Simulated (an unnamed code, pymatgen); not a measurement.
## From a powder pattern to the unit cell

Radiation: Cu Kα (mean) X-rays, λ = 1.54184 Å. One phase. Its formula is V2NiS3. Its calculated density is 4.72 g/cm³.

Simulated with pymatgen: kinematic powder X-ray diffraction, neutral independent atoms without anomalous dispersion, Lorentz-polarisation factor of an unpolarised beam without monochromator; isotropic B of 1.22 Å² (Ni), 1.05 Å² (V) and 1.38 Å² (S). In this Laue class inequivalent planes fall at the same angle; a line is named by one strong member, which may differ between radiations. Listed are lines of intensity 0.1 or more between 0° and 55°.

2θ in degrees (relative intensity): 10.023 (5.8), 30.008 (0.5), 30.386 (3.3), 31.713 (10), 36.399 (100), 40.905 (0.5), 43.232 (1.7), 51.556 (29), 53.283 (27), 54.366 (0.5)

Find the lattice, the cell and the symmetry.

The lines index on hexagonal axes, where 1/d² = 4(h² + hk + k²)/(3a²) + l²/c². Least squares over the listed lines gives 4/(3a²) = 0.112772 and 1/c² = 0.012841 Å⁻².

```
2θ (°)  1/d² obs  hkl  1/d² calc
10.023   0.01284  001    0.01284
30.008   0.11277  100    0.11277
30.386   0.11556  003    0.11557
31.713   0.12561  101    0.12561
36.399   0.16413  012    0.16413
40.905   0.20545  004    0.20545
43.232   0.22834  013    0.22834
51.556   0.31822  104    0.31822
53.283   0.33832  110    0.33832
54.366   0.35115  111    0.35116
```

Cell: a = 3.4385 Å, c = 8.8249 Å; volume 90.4 Å³.

In the true structure no condition holds for general hkl: the lattice is primitive. The space group sets no further condition on zones or rows. Absences alone leave P3, P-3, P312, P321, P3m1, P31m, P-31m, P-3m1, P6, P-6, P6/m, P622, P6mm, P-6m2, P-62m and P6/mmm; intensities must choose among them.

Z = ρV/(1.6605 M) = 4.72 × 90.4/(1.6605 × 256.77) = 1.00, so Z = 1.

The pattern was computed from this structure, V2NiS3, P-3m1 (no. 164):

```csv
site,atom,x,y,z
1a,Ni,0,0,0
2d,V,2/3,1/3,0.3199
1b,S,0,0,1/2
2d,S,2/3,1/3,0.8385
```

The structure is made up (other elements in a known structure type) and was relaxed with DFT (PBE) in that symmetry; it need not be stable.

Run times and hardware (V2NiS3), all on 4 threads of Arm Neoverse V1, shared host:

| program | run | level | atoms | k-mesh | cutoff | wall time |
| --- | --- | --- | --- | --- | --- | --- |
| pymatgen | X-ray powder pattern | – | – | – | – | 1.6 s |
| unnamed code | cell relaxation | PBE, spin-polarised | 6 | 8×8×3 | 420 eV | 57 s |

[Logs are printed without paths, hosts, clocks, repeated set-up lines and the standing remarks that a program may print on its own settings, such as how far it seeks lower states.]

[A formula made up here can match a known compound.]
